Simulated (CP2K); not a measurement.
Consider isocyanoethylene at its PBE geometry (Å).

```xyz
7

C     0.2673   -0.1703    2.5037
N     0.1879    0.0876    1.3485
C     0.1161    0.4553    0.0188
C    -0.2174   -0.3944   -0.9601
H     0.3554    1.5028   -0.1669
H    -0.2560   -0.0442   -1.9892
H    -0.4533   -1.4368   -0.7547
```

Method: CP2K XAS_TDP, all-electron GAPW, PBEh(45%), aug-cc-pVDZ, TDA, GW2X-corrected core level, no relativity.

Q: Predict the bright core excitations at the C K edge.

Leading lines: C1 288.50 eV, C3 288.24 eV and C4 286.73 eV. The leading line of an atom is its first one with 35 % of the strongest within 2.5 eV of its lowest line over the strength cut. Core ionisation energies at this level: C3 294.26, C4 292.90 and C1 294.70 eV.

The first six lines of each atom with a strength over 0.0015:

```
                     atom  energy (eV)  states  strength, one atom  above the computed threshold
         C1 (bonded to N)       288.50       1              0.0635                              
                                288.94       1              0.0692                              
                                293.57       1              0.0029                              
                                293.87       1              0.0020                              
                                294.52       1              0.0070                              
                                294.77       1              0.0030                           yes
C3 (bonded to C, N and H)       288.24       1              0.0473                              
                                291.66       1              0.0093                              
                                292.73       1              0.0015                              
                                292.95       1              0.0120                              
                                293.10       1              0.0064                              
                                293.34       1              0.0066                              
 C4 (bonded to C and 2 H)       286.73       1              0.0499                              
                                290.61       1              0.0066                              
                                291.11       1              0.0164                              
                                291.83       1              0.0072                              
                                292.22       1              0.0068                              
                                292.78       1              0.0033
```

Lines are vertical, at one geometry, with no vibrational structure. GW2X ionisation energies and lines can be off by 1 to 2 eV either way, and a good line position may hide errors that cancel. These values hold no scalar relativity, about 0.1 eV for C 1s. Rydberg lines, and the discretised continuum above threshold, depend on the basis and the box.

Measured cost: 20 s on 2 threads of Arm Neoverse V2, shared host (CP2K, core-level spectrum, PBEh(45%), all-electron, C3H3N, 7 atoms, basis aug-cc-pVDZ).

[Banner, clock and machine lines of the logs are left out without a mark of their own.]

[Logs are printed without paths, hosts, clocks, repeated set-up lines and the standing remarks that a program may print on its own settings, such as how far it seeks lower states.]

[Hosts, paths, dates, database ids (printed as entryN), source tags and the programs' standing remarks are cut or masked in the printed files.]
